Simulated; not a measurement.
# Simulated STM of Co monolayer on Au(100), started antiferromagnetic, part 2 of 3

Aim: Tersoff-Hamann images and vacuum spectra of Co monolayer on Au(100), started antiferromagnetic.

Plane-wave DFT, PBE, built-in PAW (the session's first sound run).

So far, work function, upper face (eV): step 2 (relaxing the slab) 4.30.

In doubt: warnings of the run leave room for a lower electronic state (steps 3, 5), so energies may not be the lowest and differences between runs may mislead.

### Step 3. Images and spectra (continued)

Band density in the ca plane at fractional y = 0.000, with atoms of Au and Co within 0.2 Å of it.

Ten steps, logarithmic in the rise over the least value, from '0' (0.0 Å⁻³) to '9' (5.6 Å⁻³), each cell a mean:
```
00110000000001110000013588521000000000000000
00000000000000000000001244210000000000000000
00000000000000000000000111100000000000000000
00000000000000000001110000000000000000000000
00000001110000000012221000000000000000000000
00000001110000000012321000000000000000000000
00000001110000000011210000000000000000000000
00000000000000000001100011000000000000000000
00000000000000000000000132110000000000000000
00100000000001110000002466321000000000000000
00110000000001110000013699631000000000000000
```
Columns run along c (16.0 Å, from fractional 0.31 to 0.95 of the cell), rows up along a (4.1 Å). Atoms in or near the plane, at fractional coordinates: Au at (0.34, 0.00), Au at (0.42, 0.50), Au at (0.51, 0.00), Au at (0.59, 0.50), Co at (0.66, 0.00).

By hand: a state at energy E under a flat barrier decays with κ = 0.512 √(barrier in eV) Å⁻¹. For the window at +0.2 V the mean barrier is 4.58 − (+0.10) = 4.48 eV, so κ = 1.08 Å⁻¹ for states at the zone centre; the fit gives 1.11 Å⁻¹. It is larger, as for states with momentum along the surface, which decay faster.

Over the biases and setpoints the corrugation runs from 0.0067 to 0.090 Å.

### Step 4. Another functional: hamiltonian.xc = "r2scan"

This step: plane-wave DFT, r2SCAN, built-in PAW; Tersoff-Hamann images, but for the change named below.

The geometry is kept and the functional is r2SCAN; other changes against the main runs: but for the change named below files and cutoff 420 → 500.

Contents of input.yaml:

```yaml
crystal:
  lattice:
    - [4.08, 0.0, 0.0]
    - [0.0, 4.08, 0.0]
    - [0.0, 0.0, 25.07]
  atoms:
    - { symbol: Au, position: [0.0, 0.0, 0.3390506582] }
    - { symbol: Au, position: [0.5, 0.5, 0.3390506582] }
    - { symbol: Au, position: [0.0, 0.5, 0.4204228161] }
    - { symbol: Au, position: [0.5, 0.0, 0.4204228161] }
    - { symbol: Au, position: [0.0, 0.0, 0.5060235265] }
    - { symbol: Au, position: [0.5, 0.5, 0.5060235323] }
    - { symbol: Au, position: [0.0, 0.5, 0.5933004965] }
    - { symbol: Au, position: [0.5, 0.0, 0.5933004965] }
    - { symbol: Co, position: [0.0, 0.0, 0.6613039855], spin: 3.0 }
    - { symbol: Co, position: [0.5, 0.5, 0.6613039325], spin: -3.0 }
magnetization:
  spin_polarized: true
kpoints:
  mp_grid: { grid: [14, 14, 1] }
hamiltonian:
  xc: r2scan
scf:
  occupations: { method: fermi_dirac, width: 0.05 }
  convergence: { dr2_threshold: 1.0e-09 }
  n_extra_bands: 22
efield:
  axis: 3
  dipole_correction: true
  ramp_position: 0.97
  ramp_width: 0.06
output:
  band_densities: [{ e_range: [-0.7, 0] }, { e_range: [0, 0.7] }]
  write_potential: true
  write_density: true
  volumetric_format: npy
```

Launch:

```sh
$ dft run input.yaml --threads 8 --pin off --max-ram 12288MiB --backend cpu --events-out ev --progress --plain --runs-dir out
```

It took 7.3 min on 8 threads of Arm Neoverse V2, shared host; peak memory 6.1 GiB; 57 min of CPU time.

This step gave:

```
energy at zero smearing        : -115566.8802 eV
work function, upper face      : 4.283 eV
work function, lower face      : 5.066 eV
dipole along the normal        : 0.07208 e·Å
decay constant at -0.7 V       : 1.244 Å⁻¹
decay constant at +0.7 V       : 1.031 Å⁻¹
step between the vacuum levels : -0.7835 eV
```

Tip height over the top atom over a1 and a2. Constant current at the density 3.764e-05 e/Å^3, sample bias -0.7 V.

Ten even steps from '_' (3.454 Å) to '@' (3.526 Å), each cell a mean:
```
____....::--==**####%%%%@@@@@@@@@@@@@@%%%%####**==--::....__
......::--==++**####%%%%@@@@@@@@@@@@@@%%%%####**++==--::....
::::::--==++++**####%%%%%%%%@@@@@@%%%%%%%%####**++++==--::::
========++++**########%%%%%%%%%%%%%%%%%%########**++++======
++++++********##################################********++++
****################********++++++********################**
%%%%%%%%%%########****++++==========++++****########%%%%%%%%
%%%%%%%%%%%%####****++==------::------==++****####%%%%%%%%%%
@@@@@@@@%%%%####**++==--::::......::::--==++**####%%%%@@@@@@
@@@@@@@@%%%%####**++--::....______....::--++**####%%%%@@@@@@
@@@@@@@@@@%%##**++==--::..__________..::--==++**##%%@@@@@@@@
@@@@@@@@%%%%####**==--::....______....::--==**####%%%%@@@@@@
@@@@@@@@%%%%####**++==--::..........::--==++**####%%%%@@@@@@
@@@@%%%%%%%%####**++++==--::::::::::--==++++**####%%%%%%%%@@
%%%%%%%%%%########**++++==============++++**########%%%%%%%%
##################********++++++++++********################
++++********################******################********++
======++++****########%%%%%%%%%%%%%%%%%%########****++++====
::------==++****####%%%%%%%%%%%%%%%%%%%%%%####****++==------
....::::--==++**####%%%%@@@@@@@@@@@@@@%%%%####**++==--::::..
____....::--++**####%%%%@@@@@@@@@@@@@@%%%%####**++--::....__
______..::--==++**##%%@@@@@@@@@@@@@@@@@@%%##**++==--::..____
```
Columns: a1 from 0 to 0.967; rows upwards: a2 from 0 to 0.967.

Tip height over the top atom over a1 and a2. Constant current at the density 3.764e-05 e/Å^3, sample bias -0.7 V, tip polarisation 0.4 along the up spin.

Ten even steps from '_' (3.38 Å) to '@' (3.53 Å), each cell a mean:
```
%%@@@@@@@@@@@@@@@@@@@@@@@@@@@@@@@@@@@@@@@@@@@@@@@@@@@@@@@@@@
@@@@@@@@@@@@@@@@@@@@@@@@@@@@@@@@@@@@@@@@@@@@@@@@@@@@@@@@@@@@
@@@@@@@@@@@@@@@@@@@@@@@@@@@@@@@@@@@@@@@@@@@@@@@@@@@@@@@@@@@@
@@@@@@@@@@@@@@@@@@@@%%%%%%%%%%%%%%%%%%%%%%@@@@@@@@@@@@@@@@@@
@@@@@@@@@@@@@@@@%%%%%%##################%%%%%%@@@@@@@@@@@@@@
@@@@@@@@@@@@@@%%%%####********++********####%%%%@@@@@@@@@@@@
@@@@@@@@@@@@%%%%####**++++==========++++**####%%%%@@@@@@@@@@
@@@@@@@@@@%%%%####**++====----::----====++**####%%%%@@@@@@@@
@@@@@@@@@@%%%%##**++==--::::......::::--==++**##%%%%@@@@@@@@
@@@@@@@@@@%%####**++==::....______....::==++**####%%@@@@@@@@
@@@@@@@@@@%%##**++==--::..__________..::--==++**##%%@@@@@@@@
@@@@@@@@@@%%##****++--::..__________..::--++****##%%@@@@@@@@
@@@@@@@@@@%%####**++==--::..........::--==++**####%%@@@@@@@@
@@@@@@@@@@%%%%##****++==----::::::----==++****##%%%%@@@@@@@@
@@@@@@@@@@@@%%%%##****++==============++****##%%%%@@@@@@@@@@
@@@@@@@@@@@@%%%%%%####****++++++++++****####%%%%%%@@@@@@@@@@
@@@@@@@@@@@@@@%%%%%%%%######******######%%%%%%%%@@@@@@@@@@@@
@@@@@@@@@@@@@@@@@@%%%%%%%%%%%%%%%%%%%%%%%%%%@@@@@@@@@@@@@@@@
@@@@@@@@@@@@@@@@@@@@@@@@@@%%%%%%%%%%@@@@@@@@@@@@@@@@@@@@@@@@
@@@@@@@@@@@@@@@@@@@@@@@@@@@@@@@@@@@@@@@@@@@@@@@@@@@@@@@@@@@@
@@@@@@@@@@@@@@@@@@@@@@@@@@@@@@@@@@@@@@@@@@@@@@@@@@@@@@@@@@@@
%%%%@@@@@@@@@@@@@@@@@@@@@@@@@@@@@@@@@@@@@@@@@@@@@@@@@@@@@@%%
```
Columns: a1 from 0 to 0.967; rows upwards: a2 from 0 to 0.967.

The tip height over the top atom is 3.50 Å all over the map of a1 and a2.

Tip height over the top atom over a1 and a2. Constant current at the density 1.003e-04 e/Å^3, sample bias +0.7 V, tip polarisation 0.4 along the up spin.

Values in Å, 12 rows by 16 columns, each cell a mean:
```
3.525 3.524 3.521 3.517 3.513 3.508 3.504 3.502 3.501 3.502 3.505 3.510 3.515 3.519 3.523 3.525
3.522 3.521 3.517 3.513 3.508 3.503 3.499 3.497 3.496 3.498 3.501 3.506 3.511 3.515 3.519 3.522
3.516 3.515 3.511 3.506 3.501 3.496 3.491 3.488 3.488 3.489 3.493 3.498 3.503 3.509 3.513 3.516
3.510 3.509 3.505 3.499 3.493 3.487 3.482 3.479 3.478 3.480 3.484 3.490 3.496 3.502 3.507 3.510
3.505 3.503 3.499 3.493 3.487 3.480 3.474 3.470 3.469 3.472 3.476 3.483 3.490 3.496 3.501 3.504
3.503 3.501 3.497 3.491 3.483 3.476 3.470 3.466 3.465 3.468 3.473 3.479 3.487 3.493 3.499 3.502
3.503 3.501 3.497 3.491 3.484 3.477 3.471 3.467 3.466 3.469 3.474 3.480 3.488 3.494 3.499 3.502
3.507 3.505 3.501 3.495 3.489 3.482 3.477 3.473 3.472 3.474 3.479 3.485 3.492 3.498 3.503 3.506
3.513 3.511 3.508 3.502 3.497 3.491 3.486 3.483 3.482 3.484 3.488 3.493 3.499 3.505 3.510 3.512
3.519 3.517 3.514 3.509 3.504 3.499 3.494 3.492 3.491 3.493 3.496 3.501 3.506 3.512 3.516 3.518
3.524 3.522 3.519 3.515 3.510 3.506 3.502 3.499 3.499 3.500 3.503 3.508 3.513 3.517 3.521 3.523
3.526 3.525 3.522 3.518 3.513 3.509 3.505 3.503 3.502 3.504 3.507 3.511 3.515 3.520 3.524 3.526
```
Columns: a1 from 0 to 0.967; rows upwards: a2 from 0 to 0.967.

Site moment by atom:

| atom | site moment (μB) |
| --- | --- |
| Au1 | 0.00 |
| Au2 | 0.00 |
| Au3 | 0.00 |
| Au4 | 0.00 |
| Au5 | 0.00 |
| Au6 | 0.00 |
| Au7 | 0.00 |
| Au8 | 0.00 |
| Co9 | 2.03 |
| Co10 | -2.03 |

The work function comes to 4.28 eV, -0.30 eV from the first level.

### Step 5. Another functional: hamiltonian.xc = "rpbe"

This step: plane-wave DFT, RPBE, built-in PAW; Tersoff-Hamann images, but for the change named below.

The geometry is kept and the functional is RPBE; other changes against the main runs: but for the change named below files.

input.yaml, as its differences from that of step 4:

```diff
@@ -21,3 +21,3 @@
 hamiltonian:
-  xc: r2scan
+  xc: rpbe
 scf:
```

Wall time 6.1 min (8 threads); peak memory 4.4 GiB; 48 min of CPU time.

This step gave:

```yaml
energy_at_zero_smearing: -115565.5517 eV
work_function_upper_face: 4.412 eV
work_function_lower_face: 4.889 eV
dipole_along_the_normal: 0.04390 e·Å
decay_constant_at_minus_0p7_v: 1.150 Å⁻¹
decay_constant_at_plus_0p7_v: 1.012 Å⁻¹
step_between_the_vacuum_levels: -0.4772 eV
```

Tip height over the top atom over a1 and a2. Constant current at the density 1.865e-04 e/Å^3, sample bias -0.7 V.

Values in Å, 12 rows by 16 columns, each cell a mean:
```
3.539 3.535 3.526 3.512 3.496 3.480 3.467 3.459 3.457 3.462 3.472 3.487 3.503 3.519 3.531 3.538
3.528 3.524 3.517 3.507 3.496 3.486 3.477 3.472 3.471 3.474 3.481 3.490 3.501 3.512 3.521 3.526
3.506 3.505 3.503 3.500 3.497 3.495 3.494 3.493 3.493 3.494 3.494 3.496 3.498 3.501 3.504 3.506
3.484 3.486 3.489 3.493 3.499 3.505 3.511 3.514 3.515 3.513 3.509 3.503 3.497 3.491 3.487 3.485
3.464 3.468 3.477 3.489 3.502 3.515 3.526 3.532 3.534 3.530 3.521 3.509 3.496 3.483 3.472 3.465
3.455 3.460 3.471 3.487 3.504 3.520 3.533 3.540 3.542 3.537 3.527 3.513 3.496 3.479 3.465 3.457
3.457 3.462 3.472 3.487 3.503 3.519 3.531 3.538 3.539 3.535 3.526 3.512 3.496 3.480 3.467 3.459
3.471 3.474 3.481 3.490 3.501 3.512 3.521 3.526 3.528 3.524 3.517 3.507 3.496 3.486 3.477 3.472
3.493 3.494 3.494 3.496 3.498 3.501 3.504 3.506 3.506 3.505 3.503 3.500 3.497 3.495 3.494 3.493
3.515 3.513 3.509 3.503 3.497 3.491 3.487 3.485 3.484 3.486 3.489 3.493 3.499 3.505 3.511 3.514
3.534 3.530 3.521 3.509 3.496 3.483 3.472 3.465 3.464 3.468 3.477 3.489 3.502 3.515 3.526 3.532
3.542 3.537 3.527 3.513 3.496 3.479 3.465 3.457 3.455 3.460 3.471 3.487 3.504 3.520 3.533 3.540
```
Columns: a1 from 0 to 0.967; rows upwards: a2 from 0 to 0.967.

Tip height over the top atom over a1 and a2. Constant current at the density 1.865e-04 e/Å^3, sample bias -0.7 V, tip polarisation 0.4 along the up spin.

Ten even steps from '_' (3.45 Å) to '@' (3.57 Å), each cell a mean:
```
@@@@@@@@%%##**++==--::....__________....::--==++**##%%@@@@@@
@@@@@@%%%%##**++==--::....__________....::--==++**##%%%%@@@@
%%%%%%%%##****++==--::::....______....::::--==++****##%%%%%%
######******++====--::::..............::::--====++******####
******++++++====----::::::..........::::::----====++++++****
============--------::::::::::::::::::::::--------==========
--------------------::------------------::------------------
::::::::::::::::::::----------------------::::::::::::::::::
..............::::::--------======--------::::::............
__________....::::::------==========------::::::....________
__________......::::----==============----::::......________
__________......::::----==============----::::......________
______........::::::------==========------::::::........____
........::::::::::::----------------------::::::::::::......
------------::::::::----------------------::::::::----------
==========----------::::::::::::::::::::::----------========
++++++++++======----::::::::......::::::::----======++++++++
######****++++==----::::..............::::----==++++****####
%%%%%%####**++++==--::::....______....::::--==++++**####%%%%
@@@@%%%%%%##**++==--::....__________....::--==++**##%%%%%%@@
@@@@@@@@%%##**++==--::....__________....::--==++**##%%@@@@@@
@@@@@@@@%%##**++==--::....__________....::--==++**##%%@@@@@@
```
Columns: a1 from 0 to 0.967; rows upwards: a2 from 0 to 0.967.

Tip height over the top atom over a1 and a2. Constant current at the density 1.378e-04 e/Å^3, sample bias +0.7 V.

Ten even steps from '_' (3.4950 Å) to '@' (3.5030 Å), each cell a mean:
```
__....--++**********++++--::::..::::--++++**********++--....
..::--==++**######****++==----------==++****######**++==--::
======**####%%%%%%%%##**++==========++**##%%%%%%%%####**====
++****####%%@@@@@@@@%%##****++++++****##%%@@@@@@@@%%####****
****####%%%%@@@@@@@@%%%%##**********##%%%%@@@@@@@@%%%%####**
****####%%%%@@@@@@@@%%%%####******####%%%%@@@@@@@@%%%%####**
++++**##%%%%@@@@@@@@%%%%####**++**####%%%%@@@@@@@@%%%%##**++
====++****##%%%%%%%%####**++++==++++**####%%%%%%%%##****++==
------==****##########**==----::----==**##########****==----
..::----++++**********++--....__....--++**********++++----::
....::--++++********++++::..______..::++++********++++--::..
..::::--++++**********++--....__....--++**********++++--::::
------==++****######**++==--::..::--==++**######****++==----
======++**##%%%%%%%%####**==========**####%%%%%%%%##**++====
++++****##%%@@@@@@@@%%####****++****####%%@@@@@@@@%%##****++
******##%%%%@@@@@@@@%%%%####******####%%%%@@@@@@@@%%%%##****
****####%%%%@@@@@@@@%%%%####******####%%%%@@@@@@@@%%%%####**
++****##%%%%@@@@@@@@%%%%****++++++****%%%%@@@@@@@@%%%%##****
==++++**####%%%%%%%%##****++======++****##%%%%%%%%####**++++
::----==**##########**++==----------==++**##########**==----
__....--==**********++==----::..::----==++**********==--....
____..::==++********====--::......::--====********++==::..__
```
Columns: a1 from 0 to 0.967; rows upwards: a2 from 0 to 0.967.

Tip height over the top atom over a1 and a2. Constant current at the density 1.378e-04 e/Å^3, sample bias +0.7 V, tip polarisation 0.4 along the up spin.

Values in Å, 12 rows by 16 columns, each cell a mean:
```
3.519 3.519 3.517 3.514 3.510 3.505 3.500 3.497 3.496 3.498 3.502 3.507 3.512 3.516 3.518 3.519
3.518 3.517 3.515 3.512 3.508 3.503 3.498 3.495 3.495 3.497 3.501 3.505 3.510 3.514 3.516 3.518
3.513 3.512 3.510 3.507 3.503 3.499 3.494 3.491 3.490 3.493 3.496 3.501 3.505 3.509 3.511 3.513
3.507 3.506 3.505 3.502 3.498 3.493 3.488 3.485 3.484 3.486 3.490 3.495 3.500 3.503 3.505 3.507
3.500 3.500 3.498 3.496 3.491 3.486 3.481 3.476 3.475 3.478 3.483 3.489 3.493 3.497 3.499 3.500
3.497 3.496 3.495 3.492 3.488 3.482 3.476 3.471 3.470 3.473 3.479 3.485 3.490 3.494 3.496 3.497
3.498 3.497 3.496 3.493 3.489 3.484 3.477 3.473 3.471 3.475 3.480 3.486 3.491 3.495 3.497 3.498
3.503 3.502 3.501 3.498 3.494 3.488 3.483 3.480 3.479 3.481 3.486 3.491 3.496 3.499 3.501 3.503
3.509 3.509 3.507 3.504 3.500 3.496 3.491 3.488 3.487 3.489 3.493 3.498 3.502 3.506 3.508 3.509
3.515 3.514 3.513 3.509 3.505 3.501 3.496 3.493 3.493 3.494 3.498 3.503 3.507 3.511 3.514 3.515
3.519 3.518 3.517 3.513 3.509 3.504 3.499 3.496 3.496 3.497 3.501 3.506 3.511 3.515 3.517 3.519
3.520 3.519 3.518 3.515 3.510 3.505 3.501 3.497 3.496 3.499 3.503 3.507 3.512 3.516 3.519 3.519
```
Columns: a1 from 0 to 0.967; rows upwards: a2 from 0 to 0.967.

Site moment by atom:

| atom | site moment (μB) |
| --- | --- |
| Au1 | 0.00 |
| Au2 | 0.00 |
| Au3 | 0.00 |
| Au4 | 0.00 |
| Au5 | 0.00 |
| Au6 | 0.00 |
| Au7 | 0.00 |
| Au8 | 0.00 |
| Co9 | 2.01 |
| Co10 | -2.01 |

The work function comes to 4.41 eV, -0.17 eV from the first level.

(Part 2 of 3 ends here.)

[Logs are printed without paths, hosts, clocks, repeated set-up lines and the standing remarks that a program may print on its own settings, such as how far it seeks lower states.]

[Hosts, paths, dates, database ids (printed as entryN), source tags and the programs' standing remarks are cut or masked in the printed files.]
